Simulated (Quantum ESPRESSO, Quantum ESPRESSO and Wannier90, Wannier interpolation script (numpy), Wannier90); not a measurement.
**Berry curvature and Hall response of 2H MoFCl monolayer**

How large a transverse current does the Berry curvature of 2H MoFCl monolayer drive, and how does it follow the filling?

Main program and level: Quantum ESPRESSO and Wannier90; PBE with U = 2 eV on Mo, plane waves, spinors with spin–orbit coupling; Wannier interpolation.

## Step 1: Starting point

The cell holds 3 atoms: 1 Mo, 1 F and 1 Cl. Its edges and angles: a = 2.975 Å, b = 2.975 Å, c = 15.980 Å, α = 90.0°, β = 90.0°, γ = 120.0°. own sheet built from covalent radii, 13 A of vacuum; start for a relaxation. Vacuum lies along c.

 

## Step 2: Coarse relaxation

The built sheet is only a guess, so atoms and in-plane cell are relaxed first, cheaply: no spin–orbit coupling and a coarse mesh. The height of the cell is held.

Contents of relax.in:

```
&control
  calculation = 'vc-relax', prefix = 'w', outdir = './tmp', pseudo_dir = './pseudo', forc_conv_thr = 2e-03, etot_conv_thr = 1e-5, nstep = 45
/
&system
  ibrav = 0, nat = 3, ntyp = 3
  ecutwfc = 76
  occupations = 'smearing', smearing = 'fd', degauss = 0.003675
  nspin = 2
  starting_magnetization(1) = 0.214
/
&electrons
  conv_thr = 1e-09, mixing_beta = 0.4, electron_maxstep = 100
/
&ions
/
&cell
  cell_dofree = '2Dxy', press_conv_thr = 2.0
/
CELL_PARAMETERS angstrom
 2.9747900000 0.0000000000 0.0000000000
 -1.4873950000 2.5762440000 0.0000000000
 0.0000000000 0.0000000000 15.9800000000
ATOMIC_SPECIES
 Mo 1.0 Mo.upf
 F 1.0 F.upf
 Cl 1.0 Cl.upf
ATOMIC_POSITIONS crystal
 Mo 0.0000000000 0.0000000000 0.5141263200
 F 0.3333333300 0.6666666700 0.5861865800
 Cl 0.3333333300 0.6666666700 0.3996871000
K_POINTS automatic
 6 6 1 0 0 0
HUBBARD ortho-atomic
 U Mo-4d 2.0
```

The run is started by

```
$ OMP_NUM_THREADS=1 mpirun -n 4 pw.x -nk 4 -in relax.in > relax.out
```

Log:

```text
[excerpt: banner, timings and solver notes left out]
Program PWSCF v.7.5 starts
     bravais-lattice index     =            0
     lattice parameter (alat)  =       5.6215  a.u.
     unit-cell volume          =     826.4502 (a.u.)^3
     number of atoms/cell      =            3
     number of atomic types    =            3
     number of electrons       =        28.00
     number of Kohn-Sham states=           18
[...]
Called by h_psi:
                                        0.00s GPU  (    2452 calls)
     General routines
     Parallel routines
     Hubbard U routines
=------------------------------------------------------------------------------=
   JOB DONE.
=------------------------------------------------------------------------------=
=------------------------------------------------------------------------------=
   JOB DONE.
=------------------------------------------------------------------------------=
[key lines of the parts left out:]
!    total energy              =    -222.50414533 Ry
total magnetization       =     2.00 Bohr mag/cell
the Fermi energy is     1.0467 ev
convergence has been achieved in  18 iterations
```

Elapsed: 2.7 min, on 4 MPI ranks of Arm Neoverse V2, shared host; 11 min of CPU time.

Over 11 geometries the lattice constant goes from 2.975 to 3.182 Å and the thickness between the outer atoms from 2.98 to 3.08 Å; the total force ends at 0.017 eV/Å.

## Step 3: Relaxation

A finer mesh and a tighter force limit carry the relaxation on; a new start also renews the basis for the changed cell.

Contents of relax.in:

```
&control
  calculation = 'vc-relax', prefix = 'w', outdir = './tmp', pseudo_dir = './pseudo', forc_conv_thr = 4e-04, etot_conv_thr = 1e-5, nstep = 45
/
&system
  ibrav = 0, nat = 3, ntyp = 3
  ecutwfc = 76
  occupations = 'smearing', smearing = 'fd', degauss = 0.003675
  nspin = 2
  starting_magnetization(1) = 0.214
/
&electrons
  conv_thr = 1e-09, mixing_beta = 0.4, electron_maxstep = 100
/
&ions
/
&cell
  cell_dofree = '2Dxy', press_conv_thr = 0.5
/
CELL_PARAMETERS angstrom
 3.1820273035 0.0000000000 0.0000000000
 -1.5910136518 2.7557164804 0.0000000000
 0.0000000000 0.0000000000 15.9800000000
ATOMIC_SPECIES
 Mo 1.0 Mo.upf
 F 1.0 F.upf
 Cl 1.0 Cl.upf
ATOMIC_POSITIONS crystal
 Mo 0.0000000000 0.0000000000 0.5109200845
 F 0.3333333333 0.6666666667 0.5910478003
 Cl 0.3333333333 0.6666666667 0.3980321151
K_POINTS automatic
 8 8 1 0 0 0
HUBBARD ortho-atomic
 U Mo-4d 2.0
```

Log:

```text
[excerpt: banner, timings and solver notes left out]
[banner, memory and clock lines left out]
     bravais-lattice index     =            0
     lattice parameter (alat)  =       6.0132  a.u.
     unit-cell volume          =     945.6095 (a.u.)^3
     number of atoms/cell      =            3
     number of atomic types    =            3
     number of electrons       =        28.00
[...]
total   stress  (Ry/bohr**3)                   (kbar)     P=       -0.16
   0.00000133   0.00000000   0.00000000            0.20        0.00        0.00
   0.00000000   0.00000133   0.00000000            0.00        0.20        0.00
   0.00000000  -0.00000000  -0.00000589            0.00       -0.00       -0.87
     XML data file, charge density, pseudopotentials, collected wavefunctions
                                        0.00s GPU  (    2319 calls)
     Hubbard U routines
     Hubbard U routines
[key lines of the parts left out:]
!    total energy              =    -222.50460092 Ry
total magnetization       =     2.00 Bohr mag/cell
the Fermi energy is     0.9242 ev
convergence has been achieved in  18 iterations
```

Elapsed: 3.4 min, on 4 MPI ranks; 14 min of CPU time.

Over 9 geometries the lattice constant goes from 3.182 to 3.210 Å and the thickness between the outer atoms from 3.08 to 3.06 Å; the total force ends at 0.0043 eV/Å.

## Step 4: SCF on spinors

Anomalous and spin Hall currents need spin–orbit coupling here, so the states are spinors from the start. The run fixes the density and the energy scale for the windows of the Wannier step. With the coupling on, the direction of the moments lowers the symmetry and decides which components may be finite.

Starting order: parallel moments, majority spin along (0.00, 0.00, 1.00).

Contents of scf.in:

```
&control
  calculation = 'scf', prefix = 'w', outdir = './tmp', pseudo_dir = './pseudo'
/
&system
  ibrav = 0, nat = 3, ntyp = 3
  ecutwfc = 71
  occupations = 'smearing', smearing = 'fd', degauss = 0.003675
  nbnd = 39
  noncolin = .true., lspinorb = .true.
  starting_magnetization(1) = 0.214, angle1(1) = 0.0000, angle2(1) = 0.0000
/
&electrons
  conv_thr = 1e-09, mixing_beta = 0.4, mixing_mode = 'plain', electron_maxstep = 100
/
CELL_PARAMETERS angstrom
 3.20964719 0.00000000 0.00000000
 -1.60482360 2.77963601 0.00000000
 0.00000000 0.00000000 15.98000000
ATOMIC_SPECIES
 Mo 1.0 Mo.upf
 F 1.0 F.upf
 Cl 1.0 Cl.upf
ATOMIC_POSITIONS crystal
 Mo -0.00000000 -0.00000000 0.51099632
 F 0.33333333 0.66666667 0.59033276
 Cl 0.33333333 0.66666667 0.39867092
K_POINTS automatic
 8 8 1 0 0 0
HUBBARD ortho-atomic
 U Mo-4d 2.0
```

The run is started by

```
$ OMP_NUM_THREADS=1 mpirun -n 4 pw.x -nk 4 -in scf.in > scf.out
```

Log:

```text
[excerpt: banner, timings and solver notes left out]
[banner, memory and clock lines left out]
     bravais-lattice index     =            0
     lattice parameter (alat)  =       6.0654  a.u.
     unit-cell volume          =     962.0964 (a.u.)^3
     number of atoms/cell      =            3
     number of atomic types    =            3
     number of electrons       =        28.00
     number of Kohn-Sham states=           39
     kinetic-energy cutoff     =      71.0000  Ry
     charge density cutoff     =     284.0000  Ry
     scf convergence threshold =      1.0E-09
     mixing beta               =       0.4000
     number of iterations used =            8  plain     mixing
     Exchange-correlation= PBE
                           (   1   4   3   4   0   0   0)
     Noncollinear calculation with spin-orbit
     Hubbard projectors: ortho-atomic
     Hubbard parameters of DFT+U (Dudarev formulation) in eV:
     U(Mo-4d) =  2.0000
     Internal variables: lda_plus_u =T, lda_plus_u_kind = 0
     Internal variables: orbital_resolved =F, hub_pot_fix =F, apply_U = F
     celldm(1)=   6.065354  celldm(2)=   0.000000  celldm(3)=   0.000000
     celldm(4)=   0.000000  celldm(5)=   0.000000  celldm(6)=   0.000000
     crystal axes: (cart. coord. in units of alat)
               a(1) = (   1.000000   0.000000   0.000000 )
               a(2) = (  -0.500000   0.866025   0.000000 )
               a(3) = (   0.000000   0.000000   4.978740 )
     reciprocal axes: (cart. coord. in units 2 pi/alat)
               b(1) = (  1.000000  0.577350 -0.000000 )
               b(2) = (  0.000000  1.154701  0.000000 )
               b(3) = (  0.000000 -0.000000  0.200854 )
     PseudoPot. # 1 for Mo read from file:
     ./pseudo/Mo.upf
     Pseudo is Norm-conserving + core correction, Zval = 14.0
     Generated using ONCVPSP code by D. R. Hamann
     PseudoPot. # 2 for F  read from file:
     ./pseudo/F.upf
     Pseudo is Norm-conserving + core correction, Zval =  7.0
     Generated using ONCVPSP code by D. R. Hamann
     PseudoPot. # 3 for Cl read from file:
     ./pseudo/Cl.upf
     Pseudo is Norm-conserving + core correction, Zval =  7.0
     Generated using ONCVPSP code by D. R. Hamann
     atomic species   valence    mass     pseudopotential
     Mo               14.00     1.00000     Mo( 1.00)
     F                 7.00     1.00000     F ( 1.00)
[... cut ...]
          k =-0.1250 0.3608 0.0000 (  9716 PWs)   bands (ev):
   -61.6735 -60.4392 -37.2336 -36.8674 -34.9561 -34.3926 -34.3349 -33.5427
   -24.5729 -24.4813 -16.0838 -15.9072  -7.1567  -6.8033  -6.6711  -6.4340
    -6.3746  -6.2897  -5.5096  -5.2240  -4.6697  -4.4370  -3.8186  -3.4867
    -2.6095  -0.5123  -0.3877   0.0540   1.3960   1.6422   1.9880   2.1858
     2.6556   2.8966   4.5333   5.1379   6.6324   6.7789   6.9033
          k =-0.1250 0.5052 0.0000 (  9724 PWs)   bands (ev):
   -61.6678 -60.4305 -37.2691 -36.8700 -35.0062 -34.4204 -34.3310 -33.6011
   -24.5444 -24.4500 -15.8458 -15.6490  -7.2954  -6.9575  -6.6006  -6.5499
    -6.4064  -6.2808  -6.0003  -5.8239  -4.7320  -4.3445  -4.0255  -3.7805
    -2.4071  -0.3707  -0.3080   0.4347   1.4733   1.9914   2.1331   2.4474
     2.7833   3.1637   5.8100   6.3995   7.0546   7.4039   8.1777
          k =-0.2500 0.4330 0.0000 (  9744 PWs)   bands (ev):
   -61.6659 -60.4312 -37.2718 -36.8680 -35.0012 -34.4098 -34.3354 -33.6162
   -24.5460 -24.4457 -15.8524 -15.6505  -7.1412  -6.8487  -6.6402  -6.5765
    -6.4789  -6.2557  -5.7066  -5.5139  -4.7743  -4.5271  -4.4360  -4.2059
    -2.3821  -0.5240  -0.0661   0.4794   1.6121   1.7320   1.9025   2.4637
     2.5685   3.1972   5.9303   6.5786   7.4337   7.6308   8.2525
          k =-0.2500 0.5774 0.0000 (  9702 PWs)   bands (ev):
   -61.6621 -60.4282 -37.2876 -36.8682 -35.0204 -34.4154 -34.3357 -33.6477
   -24.5354 -24.4315 -15.7520 -15.5379  -7.1379  -6.8722  -6.7120  -6.5451
    -6.5339  -6.2181  -5.7186  -5.5665  -4.9822  -4.7537  -4.7054  -4.3086
    -2.1561  -0.6232   0.1414   0.7175   1.5938   1.7663   2.0247   2.4222
     2.6251   3.1779   6.7494   7.2335   7.6389   8.1311   9.1430
     the Fermi energy is     0.9391 ev
!    total energy              =    -222.49079027 Ry
     estimated scf accuracy    <          4.8E-10 Ry
     smearing contrib. (-TS)   =      -0.00002815 Ry
     internal energy E=F+TS    =    -222.49076212 Ry
     The total energy is F=E-TS. E is the sum of the following terms:
     one-electron contribution =    -921.01225957 Ry
     hartree contribution      =     463.56676231 Ry
     xc contribution           =     -40.60670915 Ry
     ewald contribution        =     275.45938893 Ry
     Hubbard energy            =       0.10205536 Ry
     total magnetization       =    -0.00     0.00     1.99 Bohr mag/cell
     absolute magnetization    =     2.05 Bohr mag/cell
     convergence has been achieved in  22 iterations
     XML data file, charge density, pseudopotentials, collected wavefunctions
                                        0.00s GPU  (     381 calls)
     Hubbard U routines
Note: The following floating-point exceptions are signalling: IEEE_UNDERFLOW_FLAG
Note: The following floating-point exceptions are signalling: IEEE_UNDERFLOW_FLAG
Note: The following floating-point exceptions are signalling: IEEE_UNDERFLOW_FLAG
Note: The following floating-point exceptions are signalling: IEEE_UNDERFLOW_FLAG
Note: The following floating-point exceptions are signalling: IEEE_UNDERFLOW_FLAG
Note: The following floating-point exceptions are signalling: IEEE_UNDERFLOW_FLAG
Note: The following floating-point exceptions are signalling: IEEE_UNDERFLOW_FLAG
```

Elapsed: 1.9 min, on 4 MPI ranks; 7.7 min of CPU time.

Read from the output:

* Fermi energy: 0.9391 eV
* magnetization: 0, 0, 1.99 μB
* absolute magnetization: 2.05 μB

Spin moment in the sphere by atom:

```
atom  x (μB)  y (μB)  z (μB)  size
 Mo1    0.00    0.00    1.32  1.32
  F2    0.00    0.00    0.04  0.04
 Cl3    0.00    0.00    0.10  0.10
```

The run ends ferromagnetic, in the typed pattern.

## Step 5: States along a path

A path that lies mostly off the mesh serves as the test of the interpolation.

Contents of bands.in:

```
&control
  calculation = 'bands', prefix = 'w', outdir = './tmp', pseudo_dir = './pseudo', verbosity = 'low'
/
&system
  ibrav = 0, nat = 3, ntyp = 3
  ecutwfc = 71
  occupations = 'smearing', smearing = 'fd', degauss = 0.003675
  nbnd = 39
  noncolin = .true., lspinorb = .true.
  starting_magnetization(1) = 0.214, angle1(1) = 0.0000, angle2(1) = 0.0000
/
&electrons
  conv_thr = 1e-09, mixing_beta = 0.4, mixing_mode = 'plain', electron_maxstep = 100, diago_full_acc = .true.
/
CELL_PARAMETERS angstrom
 3.20964719 0.00000000 0.00000000
 -1.60482360 2.77963601 0.00000000
 0.00000000 0.00000000 15.98000000
ATOMIC_SPECIES
 Mo 1.0 Mo.upf
 F 1.0 F.upf
 Cl 1.0 Cl.upf
ATOMIC_POSITIONS crystal
 Mo -0.00000000 -0.00000000 0.51099632
 F 0.33333333 0.66666667 0.59033276
 Cl 0.33333333 0.66666667 0.39867092
K_POINTS crystal_b
4
 0.00000000 0.00000000 0.00000000 10
 0.50000000 0.00000000 0.00000000 10
 0.33333333 0.33333333 0.00000000 10
 0.00000000 0.00000000 0.00000000 10
HUBBARD ortho-atomic
 U Mo-4d 2.0
```

The run is started by

```
$ OMP_NUM_THREADS=1 mpirun -n 4 pw.x -nk 4 -in bands.in > bands.out
```

Log:

```text
[excerpt: banner, timings and solver notes left out]
[banner, memory and clock lines left out]
     bravais-lattice index     =            0
     lattice parameter (alat)  =       6.0654  a.u.
     unit-cell volume          =     962.0964 (a.u.)^3
     number of atoms/cell      =            3
     number of atomic types    =            3
     number of electrons       =        28.00
     number of Kohn-Sham states=           39
     kinetic-energy cutoff     =      71.0000  Ry
     charge density cutoff     =     284.0000  Ry
     Exchange-correlation= PBE
[...]
0.00s GPU  (     502 calls)
     Hubbard U routines
Note: The following floating-point exceptions are signalling: IEEE_UNDERFLOW_FLAG
Note: The following floating-point exceptions are signalling: IEEE_UNDERFLOW_FLAG
Note: The following floating-point exceptions are signalling: IEEE_UNDERFLOW_FLAG
Note: The following floating-point exceptions are signalling: IEEE_UNDERFLOW_FLAG
Note: The following floating-point exceptions are signalling: IEEE_UNDERFLOW_FLAG
Note: The following floating-point exceptions are signalling: IEEE_UNDERFLOW_FLAG
Note: The following floating-point exceptions are signalling: IEEE_UNDERFLOW_FLAG
```

Wall time 1.8 min (4 MPI ranks); 7.2 min of CPU time.

## Step 6: States on the Wannier mesh

This interface needs every point of a uniform mesh, without symmetry, and many empty states for the outer window.

Contents of nscf.in:

```
&control
  calculation = 'nscf', prefix = 'w', outdir = './tmp', pseudo_dir = './pseudo', verbosity = 'low'
/
&system
  ibrav = 0, nat = 3, ntyp = 3
  ecutwfc = 71
  occupations = 'smearing', smearing = 'fd', degauss = 0.003675
  nbnd = 102
  noncolin = .true., lspinorb = .true.
  starting_magnetization(1) = 0.214, angle1(1) = 0.0000, angle2(1) = 0.0000
  nosym = .true., noinv = .true.
/
&electrons
  conv_thr = 1e-09, mixing_beta = 0.4, mixing_mode = 'plain', electron_maxstep = 100, diago_full_acc = .true.
/
CELL_PARAMETERS angstrom
 3.20964719 0.00000000 0.00000000
 -1.60482360 2.77963601 0.00000000
 0.00000000 0.00000000 15.98000000
ATOMIC_SPECIES
 Mo 1.0 Mo.upf
 F 1.0 F.upf
 Cl 1.0 Cl.upf
ATOMIC_POSITIONS crystal
 Mo -0.00000000 -0.00000000 0.51099632
 F 0.33333333 0.66666667 0.59033276
 Cl 0.33333333 0.66666667 0.39867092
K_POINTS crystal
25
 0.0000000000 0.0000000000 0.0000000000 0.04000000
 0.0000000000 0.2000000000 0.0000000000 0.04000000
 0.0000000000 0.4000000000 0.0000000000 0.04000000
 ... (the rest of the uniform mesh)
HUBBARD ortho-atomic
 U Mo-4d 2.0
```

The run is started by

```
$ OMP_NUM_THREADS=1 mpirun -n 4 pw.x -nk 4 -in nscf.in > nscf.out
```

Log:

```text
[excerpt: banner, timings and solver notes left out]
[banner, memory and clock lines left out]
     bravais-lattice index     =            0
     lattice parameter (alat)  =       6.0654  a.u.
     unit-cell volume          =     962.0964 (a.u.)^3
     number of atoms/cell      =            3
     number of atomic types    =            3
     number of electrons       =        28.00
     number of Kohn-Sham states=          102
     kinetic-energy cutoff     =      71.0000  Ry
     charge density cutoff     =     284.0000  Ry
[...]
Hubbard U routines
Note: The following floating-point exceptions are signalling: IEEE_UNDERFLOW_FLAG
Note: The following floating-point exceptions are signalling: IEEE_UNDERFLOW_FLAG
Note: The following floating-point exceptions are signalling: IEEE_UNDERFLOW_FLAG
Note: The following floating-point exceptions are signalling: IEEE_UNDERFLOW_FLAG
Note: The following floating-point exceptions are signalling: IEEE_UNDERFLOW_FLAG
Note: The following floating-point exceptions are signalling: IEEE_UNDERFLOW_FLAG
Note: The following floating-point exceptions are signalling: IEEE_UNDERFLOW_FLAG
[key lines of the parts left out:]
the Fermi energy is     0.9115 ev
```

Wall time 5.7 min (4 MPI ranks).

## Step 7: The interface to Wannier90

Overlaps between neighbouring points give spreads and the position operator; the spin matrices serve the spin current.

Contents of pw2wan.in:

```
&inputpp
  outdir = './tmp', prefix = 'w', seedname = 'w'
  write_mmn = .true., write_amn = .true., write_spn = .true., spn_formatted = .true.
/
```

The run is started by

```
$ OMP_NUM_THREADS=1 mpirun -n 4 pw2wannier90.x -in pw2wan.in > pw2wannier90.out
```

Log:

```text
[excerpt: banner, timings and solver notes left out]
[banner, memory and clock lines left out]
     Reading nscf_save data
     ./tmp/w.save/
     IMPORTANT: XC functional enforced from input :
     Exchange-correlation= PBE
                           (   1   4   3   4   0   0   0)
     Any further DFT definition will be discarded
     Please, verify this is what you really want
     Reading collected, re-writing distributed wavefunctions
      Spin CASE ( non-collinear )
  Wannier mode is: standalone
  -----------------
  *** Reading nnkp
  -----------------
[...]
0.000000    0.000000    2.544136  2  1  1    1.000000
[... cut ...]
  *** Compute  A projections
  Number of local k points =       25
  AMN calculated
  ---------------
  *** Compute  M
  ---------------
  Number of local k points =       25
  MMN calculated
  ------------------
  *** Compute  Spin
  ------------------
  Number of local k points =       25
  SPIN calculated
  *** Orbital terms are not computed
  *** SHC terms are not computed
  ----------------
  *** Write bands
  ----------------
  *** Plot info is not printed
  *** Parity info is not printed
  ------------
  *** Stop pp
  ------------
     Internal routines:
     Internal routines:
```

It took 38 s on 4 MPI ranks.

(Continued in part 2 of 3.)

[Logs and program files are shortened in this print: banners, set-up blocks, solver, clock and traceback lines can be left out without a mark of their own.]

[Logs are printed without paths, hosts, clocks, repeated set-up lines and the standing remarks that a program may print on its own settings, such as how far it seeks lower states.]

[Hosts, paths, dates, database ids (printed as entryN), source tags and the programs' standing remarks are cut or masked in the printed files.]

[Where a cell is said to come from a database of computed structures, the database is the Materials Project.]

[Lattice constants of own cells that a recipe calls measured were typed without a cited source.]
